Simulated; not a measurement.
## 4-layer 1T-CdBrI (AA) in a perpendicular field

Wanted: the out-of-plane response of the 4-layer 1T-CdBrI (AA). A positive field points along +c.

Calculated with an electronic-structure code; plane-wave DFT, PBE-D3(BJ), built-in PAW.

## (1) The structure

The cell holds 12 atoms: 4 I, 4 Cd and 4 Br. Cell: a = 4.200 Å, b = 4.200 Å, c = 68.589 Å, α = 90.0°, β = 90.0°, γ = 120.0°. Regions: layer 1: 1T-CdBrI, 3 atoms (1 I, 1 Cd and 1 Br); layer 2: 1T-CdBrI, 3 atoms (1 I, 1 Cd and 1 Br); layer 3: 1T-CdBrI, 3 atoms (1 I, 1 Cd and 1 Br); layer 4: 1T-CdBrI, 3 atoms (1 I, 1 Cd and 1 Br). Vacuum lies along c.

## (2) Relaxing the slab

The starting cell is a guess, so the in-plane lattice and the atoms are relaxed first, with the slab cut off from its images along the normal.

input.yaml

```yaml
crystal:
  lattice:
    - [4.2, 0.0, 0.0]
    - [-2.1, 3.6373066959, 0.0]
    - [0.0, 0.0, 68.5890259376]
  atoms:
    - { symbol: I, position: [0.6666666667, 0.3333333333, 0.3630318358] }
    - { symbol: Cd, position: [0.0, 0.0, 0.3827939548] }
    - { symbol: Br, position: [0.3333333333, 0.6666666667, 0.3959781629] }
    - { symbol: I, position: [0.6666666667, 0.3333333333, 0.4433618362] }
    - { symbol: Cd, position: [0.0, 0.0, 0.4631239553] }
    - { symbol: Br, position: [0.3333333333, 0.6666666667, 0.4763081633] }
    - { symbol: I, position: [0.6666666667, 0.3333333333, 0.5236918367] }
    - { symbol: Cd, position: [0.0, 0.0, 0.5434539557] }
    - { symbol: Br, position: [0.3333333333, 0.6666666667, 0.5566381638] }
    - { symbol: I, position: [0.6666666667, 0.3333333333, 0.6040218371] }
    - { symbol: Cd, position: [0.0, 0.0, 0.6237839561] }
    - { symbol: Br, position: [0.3333333333, 0.6666666667, 0.6369681642] }
  periodic: [true, true, false]
kpoints:
  mp_grid: { grid: [12, 12, 1] }
hamiltonian:
  xc: pbe
  dispersion: d3bj
scf:
  occupations: { method: fermi_dirac, width: 0.05 }
  convergence: { dr2_threshold: 1.0e-09 }
relax:
  f_tol: 0.004
  max_steps: 90
  cell: {}
output:
  write_potential: true
  write_density: true
  volumetric_format: npy
```

Launch:

```sh
$ dft run input.yaml --threads 4 --pin off --max-ram 12288MiB --backend cpu --events-out ev --progress --plain --runs-dir out
```

Numbers of over 12 decimals in the logs are rounded to 6 here.

The program printed:

```text
Warning: relax.cell: scf.convergence.dr2_threshold = 1e-9 eV is looser than the 1.44786244753e-10 eV advised for a relaxation that steers and ends on the stress (1e-10 eV for each atom of the cell: 12, times the square of relax.cell.stress_2d_tol = 0.05 N/m over 28.8 Å (the atoms' height at the walk's start and 5 Å past either face), 1.737e-2 GPa, over a crystal's default 0.05). What an SCF threshold leaves in a stress goes as its square root, and in the free energy as the threshold itself, and one threshold admits the most on a small cell: [figures from the program's tests cut] Set scf.convergence.dr2_threshold to 1.44786244753e-10 eV or tighter. [rest of the remark cut]
Engine: dft, aarch64-unknown-linux-gnu
Pseudopotentials: kind: paw
Pseudopotential: I, paw, valence charge 17, recommended cutoff 420 eV (normal), I.paw
Pseudopotential: Cd, paw, valence charge 20, recommended cutoff 420 eV (normal), Cd.paw
Pseudopotential: Br, paw, valence charge 7, recommended cutoff 420 eV (normal), Br.paw
Functional definition: PBE
  parameter kappa = 0.804
  parameter beta = 0.066725
  exchange = pbe_x(kappa = kappa, mu = beta*pi^2/3)
  correlation = pbe_c(beta = beta)
Crystal: 12 atoms, lattice volume = 1047.813 Å³
Basis set: ecut = 420 eV, 20167 PW (Γ), exchange–correlation on 60×60×960 points (8 copies of the dense FFT grid, shifted against one another)
Bands: 106, of which v1, the nominal top of the filled ones, is band 88 counted from 1 (87 counted from 0)
Symmetry: 6 space group operations
Space group: P3m1 (ITA 156), of the structure as read, at distance tolerance 1.0e-4 Å
k-points: 19 of 144 (time reversal used)
Non-local potential: I, projectors of the file, l = 0: 2, l = 1: 2, l = 2: 2, l = 3: 2
Non-local potential: Cd, projectors of the file, l = 0: 3, l = 1: 2, l = 2: 2, l = 3: 1
Non-local potential: Br, projectors of the file, l = 0: 2, l = 1: 2, l = 2: 2
PAW form: soft (Blöchl's): semilocal exchange-correlation on the pseudo side does not see the compensation charge
PAW one-centre angular grid: I, 590 points (default); XC on 64 Gauss nodes
PAW one-centre angular grid: Cd, 590 points (default); XC on 64 Gauss nodes
PAW one-centre angular grid: Br, 110 points (default); XC on 64 Gauss nodes
Initial density: superposition of atomic densities (neutral atoms: chi_scale 0, normalization atom), corrected by the library's trained network
Initial wavefunctions: pseudopotential atomic-orbital guess
Functional: x = pbe(κ = 0.804, μ = 0.219515), c = pbe(β = 0.066725)
SCF iter   1: F=—  HF=-74208.278401 eV  |F-HF|=—  |Δ(HF+E_count)|=         —  Δρ=1.01e-3  dr2=2.59e-2  ethr=1.77e-3  ⟨swp⟩=16.3  Hψ=13630  notcnv=0  defer=124
preconditioner: auto → Resta (q_TF=auto, 2.027 Å⁻¹)  ε∞=1.9  [insulator: Δε(μ)=1.706 eV  Ē_g=12.132 eV  σ=0.050 eV  W_gap=1.00  n_scr=182 (ndim 8)  ℏωp=11.7 eV  f_vac=0.678  D(μ)=0.00/eV (n_scr^D=0)  ε∞_Penn≈1.9  vacuum switching on, ρ_ref=1.1e-2 e/Å³]
SCF iter   2: F=—  HF=-74208.286612 eV  |F-HF|=—  |Δ(HF+E_count)|=   8.21e-3  Δρ=4.57e-4  dr2=5.41e-3  ethr=1.47e-5  ⟨swp⟩=3.6  Hψ=5276  notcnv=0  defer=246
SCF iter   3: F=—  HF=-74208.285918 eV  |F-HF|=—  |Δ(HF+E_count)|=   6.94e-4  Δρ=2.32e-4  dr2=1.19e-3  ethr=3.07e-6  ⟨swp⟩=2.9  Hψ=3251  notcnv=0  defer=246
SCF iter   4: F=—  HF=-74208.286000 eV  |F-HF|=—  |Δ(HF+E_count)|=   8.20e-5  Δρ=9.39e-5  dr2=1.10e-4  ethr=6.75e-7  ⟨swp⟩=3.3  Hψ=4168  notcnv=0  defer=227
SCF iter   5: F=—  HF=-74208.286037 eV  |F-HF|=—  |Δ(HF+E_count)|=   3.66e-5  Δρ=3.47e-5  dr2=1.95e-5  ethr=6.25e-8  ⟨swp⟩=2.9  Hψ=3647  notcnv=0  defer=227
SCF iter   6: F=—  HF=-74208.286065 eV  |F-HF|=—  |Δ(HF+E_count)|=   2.81e-5  Δρ=1.19e-5  dr2=3.02e-6  ethr=1.11e-8  ⟨swp⟩=2.9  Hψ=3394  notcnv=0  defer=227
SCF iter   7: F=—  HF=-74208.285516 eV  |F-HF|=—  |Δ(HF+E_count)|=   5.49e-4  Δρ=4.97e-6  dr2=5.53e-7  ethr=1.72e-9  ⟨swp⟩=2.9  Hψ=3489  notcnv=0  defer=228
SCF iter   8: F=—  HF=-74208.285516 eV  |F-HF|=—  |Δ(HF+E_count)|=   2.87e-7  Δρ=1.94e-6  dr2=3.76e-8  ethr=3.14e-10  ⟨swp⟩=3.1  Hψ=3384  notcnv=0  defer=228
SCF iter   9: F=—  HF=-74208.285516 eV  |F-HF|=—  |Δ(HF+E_count)|=   7.35e-8  Δρ=4.77e-7  dr2=4.03e-9  ethr=2.14e-11  ⟨swp⟩=3.0  Hψ=4015  notcnv=0  defer=228
SCF iter  10: F=—  HF=-74208.285516 eV  |F-HF|=—  |Δ(HF+E_count)|=   5.91e-9  Δρ=1.87e-7  dr2=1.31e-9  ethr=1.00e-12  ⟨swp⟩=12.4  Hψ=15184  notcnv=0
SCF iter  11: F=-74208.285516 eV  HF=-74208.285516 eV  |F-HF|=6.98e-10  |Δ(HF+E_count)|=   2.36e-9  Δρ=7.43e-8  dr2=1.60e-10  ethr=1.00e-12  ⟨swp⟩=11.3  Hψ=12547  notcnv=0
SCF 1 converged in 11 iterations: F = -74208.285516 eV  dr2 = 1.60e-10
  greatest PAW one-centre occupation: 1.000 electrons in one spin orbital (limit 2), on the Cd atom at site 7 (counted from 0), in its partial waves of l = 0
relax step   1: F+E_penalty+E_count = -74208.28551610 eV  Δ(F+E_penalty+E_count) = +0.000e0 eV  max|allowed force component| = 3.322e0 eV/Å  Δτ_max = 0.0000 Å  P = +35.443 N/m  Ω = 1047.813 Å³  fix = [c, alpha, beta]  reactions: c +0.000 N/m  (11 SCF iters, accepted)
Crystal: 12 atoms, lattice volume = 1084.077 Å³
Basis set: ecut = 420 eV, 21127 PW (Γ), exchange–correlation on 60×60×960 points (8 copies of the dense FFT grid, shifted against one another)
Initial density: handed on by an earlier stage of this run
Initial wavefunctions: those handed on with the density
iter 1 solved again at ethr=4.44e-5 eV; its pass at ethr=3.10e-3 eV (dr2=7.82e-2 eV) is discarded
SCF iter   1: F=—  HF=-74212.412873 eV  |F-HF|=—  |Δ(HF+E_count)|=         —  Δρ=3.13e-3  dr2=7.39e-2  ethr=4.44e-5  ⟨swp⟩=8.7  Hψ=13140  notcnv=0  defer=28
preconditioner: auto → Resta (q_TF=auto, 2.015 Å⁻¹)  ε∞=2.0  [insulator: Δε(μ)=1.466 eV  Ē_g=11.739 eV  σ=0.050 eV  W_gap=1.00  n_scr=180 (ndim 8)  ℏωp=11.5 eV  f_vac=0.673  D(μ)=0.00/eV (n_scr^D=0)  ε∞_Penn≈2.0  vacuum switching on, ρ_ref=1.0e-2 e/Å³]
SCF iter   2: F=—  HF=-74212.402451 eV  |F-HF|=—  |Δ(HF+E_count)|=   1.04e-2  Δρ=1.59e-3  dr2=1.50e-2  ethr=4.20e-5  ⟨swp⟩=2.4  Hψ=4013  notcnv=0  defer=117
SCF iter   3: F=—  HF=-74212.404834 eV  |F-HF|=—  |Δ(HF+E_count)|=   2.38e-3  Δρ=4.15e-4  dr2=7.59e-3  ethr=8.53e-6  ⟨swp⟩=2.8  Hψ=3104  notcnv=0  defer=124
SCF iter   4: F=—  HF=-74212.403938 eV  |F-HF|=—  |Δ(HF+E_count)|=   8.96e-4  Δρ=1.64e-4  dr2=5.21e-4  ethr=4.31e-6  ⟨swp⟩=2.6  Hψ=3094  notcnv=0  defer=156
SCF iter   5: F=—  HF=-74212.404029 eV  |F-HF|=—  |Δ(HF+E_count)|=   9.08e-5  Δρ=6.74e-5  dr2=5.05e-5  ethr=2.96e-7  ⟨swp⟩=3.1  Hψ=3592  notcnv=0  defer=150
[...]
relax step  13: F+E_penalty+E_count = -74214.10852295 eV  Δ(F+E_penalty+E_count) = -5.429e-3 eV  max|allowed force component| = 8.475e-3 eV/Å  Δτ_max = 0.0945 Å  P = +0.022 N/m  Ω = 1016.377 Å³  energy of the carried Pulay correction = +2.358e-3 eV  fix = [c, alpha, beta]  reactions: c +0.000 N/m  (10 SCF iters, accepted)
relax step  14: F+E_penalty+E_count = -74214.10901306 eV  Δ(F+E_penalty+E_count) = -4.901e-4 eV  max|allowed force component| = 1.733e-2 eV/Å  Δτ_max = 0.0747 Å  P = +0.013 N/m  Ω = 1014.603 Å³  energy of the carried Pulay correction = +2.494e-3 eV  fix = [c, alpha, beta]  reactions: c +0.000 N/m  (10 SCF iters, accepted)
relax step  15: F+E_penalty+E_count = -74214.10928374 eV  Δ(F+E_penalty+E_count) = -2.707e-4 eV  max|allowed force component| = 7.989e-3 eV/Å  Δτ_max = 0.0473 Å  P = +0.014 N/m  Ω = 1013.694 Å³  energy of the carried Pulay correction = +2.565e-3 eV  fix = [c, alpha, beta]  reactions: c +0.000 N/m  (10 SCF iters, accepted)
relax step  16: F+E_penalty+E_count = -74214.10952392 eV  Δ(F+E_penalty+E_count) = -2.402e-4 eV  max|allowed force component| = 1.574e-3 eV/Å  Δτ_max = 0.0317 Å  P = +0.002 N/m  Ω = 1014.756 Å³  energy of the carried Pulay correction = +2.483e-3 eV  fix = [c, alpha, beta]  reactions: c +0.000 N/m  (9 SCF iters, accepted)
Initial wavefunctions: pseudopotential atomic-orbital guess (no wavefunctions were taken with the density)
iter 1 solved again at ethr=4.49e-6 eV; its pass at ethr=3.10e-3 eV (dr2=7.90e-3 eV) is discarded
SCF iter   1: F=—  HF=-74214.107041 eV  |F-HF|=—  |Δ(HF+E_count)|=         —  Δρ=3.30e-5  dr2=1.95e-6  ethr=4.49e-6  ⟨swp⟩=7.8  Hψ=19352  notcnv=0  defer=16
eigensolver tolerance schedule: the retry pair's looser diagonalisation over-reported the residual by 4046.57 of it (diagonalisation noise at an unbounded share of the residual, at the tolerance the schedule requests for it); recorded, not acted on — ethr = c·dr2/N_el stays at c = 1.0e-1
preconditioner: auto → Resta (q_TF=auto, 2.037 Å⁻¹)  ε∞=2.1  [insulator: Δε(μ)=1.648 eV  Ē_g=11.439 eV  σ=0.050 eV  W_gap=1.00  n_scr=182 (ndim 8)  ℏωp=11.9 eV  f_vac=0.621  D(μ)=0.00/eV (n_scr^D=0)  ε∞_Penn≈2.1  vacuum switching on, ρ_ref=9.5e-3 e/Å³]
SCF iter   2: F=—  HF=-74214.107267 eV  |F-HF|=—  |Δ(HF+E_count)|=   2.26e-4  Δρ=1.54e-5  dr2=6.22e-7  ethr=1.11e-9  ⟨swp⟩=5.1  Hψ=7277  notcnv=0  defer=9
SCF iter   3: F=—  HF=-74214.107267 eV  |F-HF|=—  |Δ(HF+E_count)|=   4.55e-7  Δρ=5.33e-6  dr2=2.35e-7  ethr=3.54e-10  ⟨swp⟩=2.6  Hψ=3126  notcnv=0  defer=9
SCF iter   4: F=—  HF=-74214.107267 eV  |F-HF|=—  |Δ(HF+E_count)|=   4.79e-8  Δρ=1.49e-6  dr2=7.73e-8  ethr=1.33e-10  ⟨swp⟩=3.0  Hψ=3212  notcnv=0  defer=9
SCF iter   5: F=-74214.107267 eV  HF=-74214.107267 eV  |F-HF|=5.38e-10  |Δ(HF+E_count)|=   9.27e-9  Δρ=3.76e-7  dr2=5.41e-10  ethr=1.00e-12  ⟨swp⟩=23.1  Hψ=19839  notcnv=0
SCF 17 converged in 5 iterations: F = -74214.107267 eV  dr2 = 5.41e-10
relax step  17: F+E_penalty+E_count = -74214.10726700 eV  Δ(F+E_penalty+E_count) = +2.257e-3 eV  max|allowed force component| = 1.631e-3 eV/Å  Δτ_max = 0.0000 Å  P = -0.005 N/m  Ω = 1014.756 Å³  fix = [c, alpha, beta]  reactions: c -0.000 N/m  stress off target by 4.65e-3 N/m on what of the cell is left free  SCF on the basis re-selected at this cell (its energy is not comparable with the rows above)  (5 SCF iters)
basis re-selected at this cell: Δ(F+E_penalty+E_count) = +2.257e-3 eV, ΔP = -0.007 N/m vs the last step (what re-selecting the basis moved, of the pressure what is left beyond the Pulay correction that the steps carried, after the strain that the cell walked since its last selection, with what the two solves' SCF thresholds leave and, on support functions, any second-order correction that the steps lacked; it is no m [...]
WARN: The output density's exchange-correlation potential varies sharply where the density is thin. Do not read a vacuum level from v_tot or v_xc, or from such a field of the output density. On a cell that repeats whose density bears no net charge and no dipole along the vacuum's axis use v_es (v_loc + v_h of the components); under efield.dipole_correction with no amplitude use v_es + v_field, which holds any externa [...]
SCF converged after 5 iterations
Free energy (F): -74214.107267 eV
Harris-Foulkes:  -74214.107267 eV  (|F-HF|=5.38e-10)
Internal energy: -74214.107267 eV  (E = F + TS)
E sigma→0 (E₀):  -74214.107267 eV
Fermi energy:    -5.069296 eV
--- Per-component energies (eV) ---
  E_band       = -5772.826639
  E_kinetic    = 3305.541398
  E_local      = -1653430.393252  (includes V_loc(G=0)·N_el)
  E_nonlocal   = 56.601123
  E_hartree    = 824992.962590
  E_xc         = -2272.922486
  E_vxc        = -1809.549987  (∫ρ·V_xc dr)
  E_paw        = -44589.744597  (= ΣΔE_a)
  E_vpaw       = -3880.949753  (= ΣTr[D̂ρ^β])
  E_aug_tail   = 0.000198  (compensation charges beyond the density's cutoff)
  E_ewald      = 797727.256116
  E_disp       = -3.408359  (pairwise vdW)
  E_smearing   = -0.000000  (= −TS)
  E_closure    = -0.000000  (closes the sum)
  Σ components = -74214.107267   (vs F -74214.107267, Δ=0.00e0)
--- Forces (eV/Å), atoms counted from 1 ---
  atom   1  I      0.00000000    -0.00000000    -0.00015307
  atom   2  Cd    -0.00000000    -0.00000000    -0.00026912
  atom   3  Br     0.00000000     0.00000000    -0.00042268
  atom   4  I      0.00000000    -0.00000000     0.00037872
  atom   5  Cd     0.00000000    -0.00000000    -0.00043742
  atom   6  Br     0.00000000     0.00000000     0.00160628
  atom   7  I     -0.00000000    -0.00000000    -0.00163108
  atom   8  Cd    -0.00000000    -0.00000000    -0.00021715
  atom   9  Br     0.00000000     0.00000000     0.00122617
  atom  10  I     -0.00000000    -0.00000000    -0.00058013
  atom  11  Cd    -0.00000000    -0.00000000    -0.00018661
  atom  12  Br    -0.00000000     0.00000000     0.00068554
  max |Σ_I F_I| component: 5.56e-7 eV/Å
--- 2D stress c σ (N/m, compression-positive) ---
       -0.004655       0.000000      -0.000000
        0.000000      -0.004655      -0.000000
       -0.000000      -0.000000      -0.000000
  P = ½ c Tr σ = -0.0047 N/m
--- Band table (eV; the first three rows and the last of 19) ---
  k-point 0: bands = [... 84 lower, -6.2194, -6.2194, -5.9309, -5.9309, -4.2825, -3.7974, -3.3967, -2.9496, ... 14 higher]
  k-point 1: bands = [... 84 lower, -6.4751, -6.2589, -6.1881, -5.9696, -4.0344, -3.5920, -3.2434, -2.8493, ... 14 higher]
  k-point 2: bands = [... 84 lower, -6.6375, -6.5864, -6.3569, -6.0645, -3.6087, -3.2695, -2.9817, -2.6718, ... 14 higher]
  k-point 18: bands = [... 84 lower, -7.2461, -6.9379, -6.8605, -6.5687, -3.6062, -3.2617, -2.9604, -2.6009, ... 14 higher]
  the weakly bound empty levels are not read free of the cell's end (no_gap_told)
--- Relaxed structure (16 steps of the walk, 15 accepted, 1 SCFs on fresh bases) ---
  F+E_penalty+E_count = -74214.10726700 eV   max|allowed force component| = 1.631e-3 eV/Å   (the final SCF, on the basis selected at the relaxed cell)
  cell:  # Å, volume = 1014.7555 Å³
    - [4.133216, 0, 0]
    - [-2.066608, 3.579470, 0]
    - [0, 0, 68.5890259376]
  atoms:
    - { symbol: I, position: [0.666667, 0.333333, 0.333407] }
    - { symbol: Cd, position: [-2.8341704870540656e-17, 0, 0.359346] }
    - { symbol: Br, position: [0.333333, 0.666667, 0.381511] }
    - { symbol: I, position: [0.666667, 0.333333, 0.428824] }
    - { symbol: Cd, position: [-1.0215390023994884e-17, 0, 0.454673] }
    - { symbol: Br, position: [0.333333, 0.666667, 0.476821] }
    - { symbol: I, position: [0.666667, 0.333333, 0.524110] }
    - { symbol: Cd, position: [7.858541442388446e-18, 0, 0.549956] }
    - { symbol: Br, position: [0.333333, 0.666667, 0.572107] }
    - { symbol: I, position: [0.666667, 0.333333, 0.619462] }
    - { symbol: Cd, position: [2.603913269177234e-17, 0, 0.645327] }
    - { symbol: Br, position: [0.333333, 0.666667, 0.667613] }
```

It took 18 min on 4 threads of Arm Neoverse V2, shared host; peak memory 3.3 GiB.

Step by step:

```tsv
step	energy less that of the first step (eV)	largest force component (eV/Å)	volume (Å³)
1	0.0000	3.3221	1047.81
2	-4.1180	1.6520	1084.08
3	-5.0779	0.7328	1085.00
4	-5.2960	0.2579	1083.91
5	-5.4338	0.1876	1075.37
6	-5.5423	0.0983	1065.15
7	-5.6357	0.0702	1053.38
8	-5.7102	0.0555	1041.46
9	-5.7649	0.0380	1031.30
10	-5.8012	0.0332	1024.22
11	-5.8176	0.0528	1014.53
12	-5.8159	0.1151	1021.25
13	-5.8230	0.0085	1016.38
14	-5.8235	0.0173	1014.60
15	-5.8238	0.0080	1013.69
16	-5.8240	0.0016	1014.76
17*	-5.8218	0.0016	1014.76
```

Relaxation steps marked * repeat the geometry before them on a plane-wave basis chosen anew for their cell, so energy and pressure can jump there. Relaxation step 12 was tried and not accepted.

The run keeps the 6 symmetry operations that it works with, so distortions that break them were not tested.

```tsv
cell as run	before	after	change
a (Å)	4.200	4.133	-1.6 %
b (Å)	4.200	4.133	-1.6 %
```

The atoms that moved most (Å, along periodic axes as changes of fractional coordinates times the final cell, across vacuum about the mean position):

```tsv
atom	dx	dy	dz	length
Br12	0.000	0.000	2.102	2.102
I1	0.000	0.000	-2.032	2.032
Cd2	0.000	0.000	-1.608	1.608
Cd11	0.000	0.000	1.478	1.478
Br9	0.000	0.000	1.061	1.061
I10	0.000	0.000	1.059	1.059
I4	0.000	0.000	-0.997	0.997
Br3	0.000	0.000	-0.992	0.992
```

Final coordinates:

```cif
data_structure
_symmetry_space_group_name_H-M 'P 1'
_symmetry_Int_Tables_number 1
_cell_length_a 4.1332
_cell_length_b 4.1332
_cell_length_c 68.5890
_cell_angle_alpha 90.000
_cell_angle_beta 90.000
_cell_angle_gamma 120.000
_cell_volume 1014.76
loop_
_atom_site_label
_atom_site_type_symbol
_atom_site_fract_x
_atom_site_fract_y
_atom_site_fract_z
_atom_site_occupancy
I1 I 0.66667 0.33333 0.33341 1
Cd2 Cd 0.00000 0.00000 0.35935 1
Br3 Br 0.33333 0.66667 0.38151 1
I4 I 0.66667 0.33333 0.42882 1
Cd5 Cd 0.00000 0.00000 0.45467 1
Br6 Br 0.33333 0.66667 0.47682 1
I7 I 0.66667 0.33333 0.52411 1
Cd8 Cd 0.00000 0.00000 0.54996 1
Br9 Br 0.33333 0.66667 0.57211 1
I10 I 0.66667 0.33333 0.61946 1
Cd11 Cd 0.00000 0.00000 0.64533 1
Br12 Br 0.33333 0.66667 0.66761 1
```

The lattice constant a goes from 4.200 to 4.133 Å.

(Part 1 of 4 ends here.)

[Logs are printed without paths, hosts, clocks, repeated set-up lines and the standing remarks that a program may print on its own settings, such as how far it seeks lower states.]

[Hosts, paths, dates, database ids (printed as entryN), source tags and the programs' standing remarks are cut or masked in the printed files.]

[Maps of the electrostatic potential energy from the program leave out the sawtooth potential of an applied field or a dipole correction, so their vacuum need not be flat; planar profiles and work functions include it.]
